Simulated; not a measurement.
## Pa (I4/mmm, 1 atom in the cell): phonons and vibrational spectra

Wanted: phonon frequencies of Pa (I4/mmm, 1 atom in the cell) and what follows from them.

Main program and level: unnamed code; DFT PBEsol, scalar-relativistic, plane waves, norm-conserving pseudopotentials (PseudoDojo family; the program's own files past Rn).

## 1. The structure

It takes space group I4/mmm (No. 139, tetragonal). Conventional cell: a = 3.925 Å, b = 3.925 Å, c = 3.238 Å, α = 90.00°, β = 90.00°, γ = 90.00°. Nearest to Pa lie 10 Pa at 3.21 to 3.24 Å.

## 2. Bringing the structure to rest

The volume is held at the value of the starting cell, while the atoms and the shape relax as far as symmetry allows.

input.yaml reads:

```yaml
crystal:
  lattice:
    - [-1.9625, 1.9625, 1.619]
    - [1.9625, -1.9625, 1.619]
    - [1.9625, 1.9625, -1.619]
  atoms:
    - { symbol: Pa, position: [0.0, 0.0, 0.0] }
kpoints:
  mp_grid: { grid: [16, 16, 16] }
hamiltonian:
  xc: pbesol
  pseudopotentials: { kind: nc, accuracy: standard }
scf:
  occupations: { method: gaussian, width: 0.1 }
output:
  forces: true
  stress: true
  eigenvalues: true
relax:
  adjacent_minimum: "off"
  f_tol: 0.005
  max_steps: 80
  cell: { stress_tol: 0.05, fix: [volume] }
```

On the command line:

```console
$ dft run input.yaml --threads 16 --pin off --max-ram 61440MiB --backend cuda --events-out ev --progress --plain --runs-dir out --max-vram 78GiB
```

Numbers of over 12 decimals in the logs are rounded to 6 here.

The log of the run:

```text
band count auto-derived: 25 (N_el = 31.0; filled up to band 16; 20 by the electrons, moments and atoms)
Engine: dft, aarch64-unknown-linux-gnu
Pseudopotentials: kind: nc
Pseudopotential: Pa, nc, valence charge 31, recommended cutoff 1800 eV (normal), Pa.nc.paw
Functional definition: PBEsol
  exchange = pbesol_x
  correlation = pbesol_c
[...]
Crystal: 1 atoms, lattice volume = 24.942 Å³
Basis set: ecut = 1800 eV, 4359 PW (Γ), exchange–correlation on 90×90×90 points (8 copies of the dense FFT grid, shifted against one another)
Bands: 25, of which v1, the nominal top of the filled ones, is band 16 counted from 1 (15 counted from 0)
Symmetry: 16 space group operations
Space group: I4/mmm (ITA 139), of the structure as read, at distance tolerance 2.9e-5 Å
k-points: 349 of 4096
Non-local potential: Pa, projectors of the file, l = 0: 3, l = 1: 3, l = 2: 2, l = 3: 4
Initial density: superposition of atomic densities (chi_scale 0.1, normalization cell)
Initial wavefunctions: pseudopotential atomic-orbital guess
[...]
Functional: x = pbesol(κ = 0.804, μ = 0.123457), c = pbesol(β = 0.046)
SCF iter   1: F=—  HF=-12792.621059 eV  |F-HF|=—  |Δ(HF+E_count)|=         —  Δρ=1.43e-1  dr2=6.34e0  ethr=3.10e-3  ⟨swp⟩=6.0  Hψ=39692  notcnv=0
preconditioner: auto → Kerker (q_TF=auto, 2.829 Å⁻¹)  [metal: Δε(μ)=0.021 eV  Ē_g=14.393 eV  σ=0.100 eV  W_gap=0.12  n_scr=12 (ndim 8)  ℏωp=24.7 eV  f_vac=0.000  D(μ)=1.14/eV (n_scr^D=12)]
SCF iter   2: F=—  HF=-12790.756111 eV  |F-HF|=—  |Δ(HF+E_count)|=    1.86e0  Δρ=6.89e-2  dr2=1.47e0  ethr=3.10e-3  ⟨swp⟩=3.0  Hψ=19162  notcnv=0  defer=599
[...]
SCF iter   9: F=-12790.296172 eV  HF=-12790.296172 eV  |F-HF|=1.68e-8  |Δ(HF+E_count)|=   9.52e-8  Δρ=9.35e-6  dr2=1.90e-8  ethr=3.23e-10  ⟨swp⟩=15.0  Hψ=57304  notcnv=0
SCF 1 converged in 9 iterations: F = -12790.296172 eV  dr2 = 1.90e-8
relax step   1: F+E_penalty+E_count = -12790.29617209 eV  Δ(F+E_penalty+E_count) = +0.000e0 eV  max|allowed force component| = 0.000e0 eV/Å  Δτ_max = 0.0000 Å  P = -6.055 GPa  Ω = 24.942 Å³  fix = [volume]  reactions: volume -6.055 GPa  (9 SCF iters, dr2 threshold 1.00e-7 eV, accepted)
[...]
Basis set: ecut = 1800 eV, 4343 PW (Γ), exchange–correlation on 90×90×90 points (8 copies of the dense FFT grid, shifted against one another)
[...]
iter 1 solved again at ethr=4.42e-6 eV; its pass at ethr=3.10e-3 eV (dr2=1.37e-3 eV) is discarded
SCF iter   1: F=—  HF=-12790.298153 eV  |F-HF|=—  |Δ(HF+E_count)|=         —  Δρ=3.94e-3  dr2=1.31e-3  ethr=4.42e-6  ⟨swp⟩=3.3  Hψ=66898  notcnv=0
preconditioner: auto → Kerker (q_TF=auto, 2.829 Å⁻¹)  [metal: Δε(μ)=0.005 eV  Ē_g=13.433 eV  σ=0.100 eV  W_gap=0.03  n_scr=12 (ndim 8)  ℏωp=24.7 eV  f_vac=0.000  D(μ)=2.37/eV (n_scr^D=34)]
SCF iter   2: F=—  HF=-12790.297937 eV  |F-HF|=—  |Δ(HF+E_count)|=   2.16e-4  Δρ=2.18e-3  dr2=5.43e-4  ethr=4.21e-6  ⟨swp⟩=1.0  Hψ=8725  notcnv=0
[...]
SCF iter   5: F=-12790.297889 eV  HF=-12790.297889 eV  |F-HF|=2.96e-9  |Δ(HF+E_count)|=   1.44e-8  Δρ=2.37e-5  dr2=2.73e-8  ethr=3.23e-10  ⟨swp⟩=8.9  Hψ=50548  notcnv=0
SCF 2 converged in 5 iterations: F = -12790.297889 eV  dr2 = 2.73e-8
relax step   2: F+E_penalty+E_count = -12790.29788941 eV  Δ(F+E_penalty+E_count) = -1.717e-3 eV  max|allowed force component| = 0.000e0 eV/Å  Δτ_max = 0.0000 Å  P = -5.971 GPa  Ω = 24.942 Å³  energy of the carried Pulay correction = +1.543e-6 eV  fix = [volume]  reactions: volume -5.971 GPa  (5 SCF iters, dr2 threshold 1.00e-7 eV, accepted)
[...]
iter 1 solved again at ethr=7.58e-7 eV; its pass at ethr=3.10e-3 eV (dr2=2.35e-4 eV) is discarded
[...]
SCF iter   5: F=-12790.299191 eV  HF=-12790.299191 eV  |F-HF|=6.78e-10  |Δ(HF+E_count)|=  2.27e-10  Δρ=3.76e-6  dr2=2.73e-9  ethr=8.57e-11  ⟨swp⟩=3.5  Hψ=29551  notcnv=0
SCF 3 converged in 5 iterations: F = -12790.299191 eV  dr2 = 2.73e-9
relax step   3: F+E_penalty+E_count = -12790.29919147 eV  Δ(F+E_penalty+E_count) = -1.302e-3 eV  max|allowed force component| = 0.000e0 eV/Å  Δτ_max = 0.0000 Å  P = -6.041 GPa  Ω = 24.942 Å³  energy of the carried Pulay correction = +9.034e-7 eV  fix = [volume]  reactions: volume -6.041 GPa  (5 SCF iters, dr2 threshold 1.00e-7 eV, accepted)
[...]
relax step   4: F+E_penalty+E_count = -12790.29919881 eV  Δ(F+E_penalty+E_count) = -7.339e-6 eV  max|allowed force component| = 0.000e0 eV/Å  Δτ_max = 0.0000 Å  P = -6.038 GPa  Ω = 24.942 Å³  energy of the carried Pulay correction = +9.464e-7 eV  fix = [volume]  reactions: volume -6.038 GPa  (3 SCF iters, dr2 threshold 2.58e-8 eV, accepted)
[...]
iter 1 solved again at ethr=6.79e-7 eV; its pass at ethr=3.10e-3 eV (dr2=2.11e-4 eV) is discarded
SCF iter   1: F=—  HF=-12790.299112 eV  |F-HF|=—  |Δ(HF+E_count)|=         —  Δρ=2.39e-5  dr2=1.39e-8  ethr=6.79e-7  ⟨swp⟩=4.1  Hψ=68328  notcnv=0
eigensolver tolerance schedule: the retry pair's looser diagonalisation over-reported the residual by 15167.43 of it (diagonalisation noise at an unbounded share of the residual, at the tolerance the schedule requests for it); recorded, not acted on — ethr = c·dr2/N_el stays at c = 1.0e-1
SCF iter   2: F=—  HF=-12790.299218 eV  |F-HF|=—  |Δ(HF+E_count)|=   1.06e-4  Δρ=1.27e-5  dr2=9.71e-9  ethr=4.48e-11  ⟨swp⟩=4.5  Hψ=22427  notcnv=0
SCF iter   3: F=—  HF=-12790.299218 eV  |F-HF|=—  |Δ(HF+E_count)|=   1.16e-9  Δρ=4.29e-6  dr2=2.37e-9  ethr=3.13e-11  ⟨swp⟩=1.7  Hψ=9479  notcnv=0
SCF iter   4: F=—  HF=-12790.299218 eV  |F-HF|=—  |Δ(HF+E_count)|=  4.91e-10  Δρ=2.93e-6  dr2=4.25e-10  ethr=7.64e-12  ⟨swp⟩=1.4  Hψ=8899  notcnv=0
SCF iter   5: F=—  HF=-12790.299218 eV  |F-HF|=—  |Δ(HF+E_count)|=  6.91e-11  Δρ=8.46e-7  dr2=5.34e-11  ethr=1.37e-12  ⟨swp⟩=2.1  Hψ=10341  notcnv=0
SCF iter   6: F=—  HF=-12790.299218 eV  |F-HF|=—  |Δ(HF+E_count)|=  5.46e-12  Δρ=3.60e-7  dr2=1.53e-11  ethr=1.00e-12  ⟨swp⟩=1.0  Hψ=8725  notcnv=0
SCF iter   7: F=-12790.299218 eV  HF=-12790.299218 eV  |F-HF|=3.64e-12  |Δ(HF+E_count)|=  1.82e-12  Δρ=5.61e-8  dr2=3.18e-13  ethr=1.00e-12  ⟨swp⟩=11.5  Hψ=61276  notcnv=0
SCF 5 converged in 7 iterations: F = -12790.299218 eV  dr2 = 3.18e-13
relax step   5: F+E_penalty+E_count = -12790.29921834 eV  Δ(F+E_penalty+E_count) = -1.953e-5 eV  max|allowed force component| = 0.000e0 eV/Å  Δτ_max = 0.0000 Å  P = -6.035 GPa  Ω = 24.942 Å³  fix = [volume]  reactions: volume -6.035 GPa  stress off target by 1.90e-2 GPa on what of the cell is left free  SCF on the basis re-selected at this cell (its energy is not comparable with the rows above)  (7 SCF iters)
basis re-selected at this cell: Δ(F+E_penalty+E_count) = -1.953e-5 eV, ΔP = +0.003 GPa vs the last step (what re-selecting the basis moved, of the pressure what is left beyond the Pulay correction that the steps carried, after the strain that the cell walked since its last selection, with what the two solves' SCF thresholds leave and, on support functions, any second-order correction that the steps lacked; it is no measure of the basis error at this ecutwfc). This SCF's stress stands 1.90e-2 GPa from its target on what of the cell is left free (relax.cell.stress_tol is 5.00e-2 GPa) and its largest allowed force component is 0.00e0 eV/Å (relax.f_tol is 5.00e-3 eV/Å): [rest of the remark cut]
SCF converged after 7 iterations
Free energy (F): -12790.299218 eV
Harris-Foulkes:  -12790.299218 eV  (|F-HF|=3.64e-12)
Internal energy: -12790.287151 eV  (E = F + TS)
E sigma→0 (E₀):  -12790.293185 eV
Entropy (-TS):   -0.012067 eV (-12.067 meV/atom)
Fermi energy:    24.937336 eV
--- Per-component energies (eV) ---
  E_band       = -2071.036945
  E_kinetic    = 3516.641849
  E_local      = -11360.590719  (includes V_loc(G=0)·N_el)
  E_nonlocal   = 51.741549
  E_hartree    = 3392.579688
  E_xc         = -1563.665492
  E_vxc        = -1063.988955  (∫ρ·V_xc dr)
  E_ewald      = -6826.994026
  E_smearing   = -0.012067  (= −TS)
  E_closure    = -0.000000  (closes the sum)
  Σ components = -12790.299218   (vs F -12790.299218, Δ=0.00e0)
--- Forces (eV/Å), atoms counted from 1 ---
  atom   1  Pa     0.00000000     0.00000000    -0.00000000
  max |Σ_I F_I| component: 3.03e-28 eV/Å
--- Stress (GPa, compression-positive) ---
       -6.025210       0.000000       0.000000
        0.000000      -6.025210      -0.000000
        0.000000       0.000000      -6.053734
  P = ⅓ Tr σ = -6.0347 GPa (-60.347 kbar)
--- Band table (eV; the first three rows and the last of 349) ---
  k-point 0: bands = [... 12 lower, 8.9174, 20.2729, 24.5852, 24.5852, 24.6523, 25.6044, 26.7664, 26.7664, ... 5 higher]
  k-point 1: bands = [... 12 lower, 8.8850, 20.5004, 24.3846, 24.5786, 24.9127, 25.6194, 26.7555, 26.7626, ... 5 higher]
  k-point 2: bands = [... 12 lower, 8.7938, 21.0613, 24.2698, 24.5604, 25.2321, 25.6642, 26.7585, 26.7846, ... 5 higher]
  k-point 348: bands = [... 12 lower, 7.2882, 20.9125, 21.6618, 25.4815, 26.0572, 26.0572, 26.3756, 27.1707, ... 5 higher]
--- Relaxed structure (4 steps of the walk, 4 accepted, 1 SCFs on fresh bases) ---
  F+E_penalty+E_count = -12790.29921834 eV   max|allowed force component| = 0.000e0 eV/Å   (the final SCF, on the basis selected at the relaxed cell)
  cell:  # Å, volume = 24.9417 Å³
    - [-1.975046, 1.975046, 1.598497]
    - [1.975046, -1.975046, 1.598497]
    - [1.975046, 1.975046, -1.598497]
  atoms:
    - { symbol: Pa, position: [0.0, 0.0, 0.0] }
```

It took 11 s on 1 × NVIDIA GB200 with 16 threads of Arm Neoverse V2, shared host; peak memory 1.2 GiB; 56 s of CPU time.

Relaxation path:

```
step  energy less that of the first step (eV)  largest force component (eV/Å)  pressure (GPa)  volume (Å³)
   1                                   0.0000                          0.0000           -6.05        24.94
   2                                  -0.0017                          0.0000           -5.97        24.94
   3                                  -0.0030                          0.0000           -6.04        24.94
   4                                  -0.0030                          0.0000           -6.04        24.94
  5*                                  -0.0030                          0.0000           -6.03        24.94
```

Relaxation steps marked * repeat the geometry before them on a plane-wave basis chosen anew for their cell, so energy and pressure can jump there.

```
conventional cell, symmetrised  before  after  change
                         a (Å)   3.925  3.950  +0.6 %
                         b (Å)   3.925  3.950  +0.6 %
                         c (Å)   3.238  3.197  -1.3 %
              volume (Å³/atom)   24.94  24.94  +0.0 %
```

Final coordinates:

```xyz
1
Lattice="-1.9750 1.9750 1.5985 1.9750 -1.9750 1.5985 1.9750 1.9750 -1.5985" Properties=species:S:1:pos:R:3 pbc="T T T"
Pa    0.0000    0.0000    0.0000
```

Numbers from this step:

```
pressure          : -6.035 GPa
volume per atom   : 24.94 Å³
gap on the k-mesh : 0 eV
```

In this step the volume went from 24.94 to 24.94 Å³/atom.

## 3. Tight relaxation

At the same fixed volume the relaxation is repeated with tight tolerances, on the k mesh and occupations of the phonon run that follows.

input.yaml, the sections that differ from step 2:

```yaml
crystal:
  lattice:
    - [-1.9750459271, 1.9750459271, 1.598496838]
    - [1.9750459271, -1.9750459271, 1.598496838]
    - [1.9750459271, 1.9750459271, -1.598496838]
  atoms:
    - { symbol: Pa, position: [0.0, 0.0, 0.0] }
scf:
  occupations: { method: methfessel_paxton, width: 0.2 }
relax:
  adjacent_minimum: "off"
  f_tol: 0.001
  max_steps: 60
  cell: { stress_tol: 0.01, fix: [volume] }
# kpoints, hamiltonian, output: as in step 2
```

The log of the run:

```text
[...]
Crystal: 1 atoms, lattice volume = 24.942 Å³
Basis set: ecut = 1800 eV, 4343 PW (Γ), exchange–correlation on 90×90×90 points (8 copies of the dense FFT grid, shifted against one another)
Bands: 25, of which v1, the nominal top of the filled ones, is band 16 counted from 1 (15 counted from 0)
Symmetry: 16 space group operations
[...]
k-point 348: bands = [... 12 lower, 7.2853, 20.9127, 21.6615, 25.4784, 26.0547, 26.0547, 26.3730, 27.1681, ... 5 higher]
--- Relaxed structure (3 steps of the walk, 3 accepted, 1 SCFs on fresh bases) ---
[...]
cell:  # Å, volume = 24.9417 Å³
    - [-1.974918, 1.974918, 1.598703]
    - [1.974918, -1.974918, 1.598703]
    - [1.974918, 1.974918, -1.598703]
  atoms:
    - { symbol: Pa, position: [0.0, 0.0, 0.0] }
[key lines of the parts left out:]
SCF converged after 10 iterations
Free energy (F): -12790.292852 eV
Fermi energy:    24.936830 eV
P = ⅓ Tr σ = -6.0501 GPa (-60.501 kbar)
```

Elapsed: 9.3 s, on 1 × NVIDIA GB200 with 16 threads; peak memory 1.2 GiB.

Little changed from the start: no atom moved by 0.005 Å and no cell edge by 0.1 %.

Numbers from this step:

```
pressure : -6.050 GPa
```

The forces vanish by symmetry. The volume is held at 24.94 Å³/atom, so a pressure of -6.05 GPa remains at this level.

(Part 1 of 2 ends here.)

[Logs are printed without paths, hosts, clocks, repeated set-up lines and the standing remarks that a program may print on its own settings, such as how far it seeks lower states.]

[Hosts, paths, dates, database ids (printed as entryN), source tags and the programs' standing remarks are cut or masked in the printed files.]
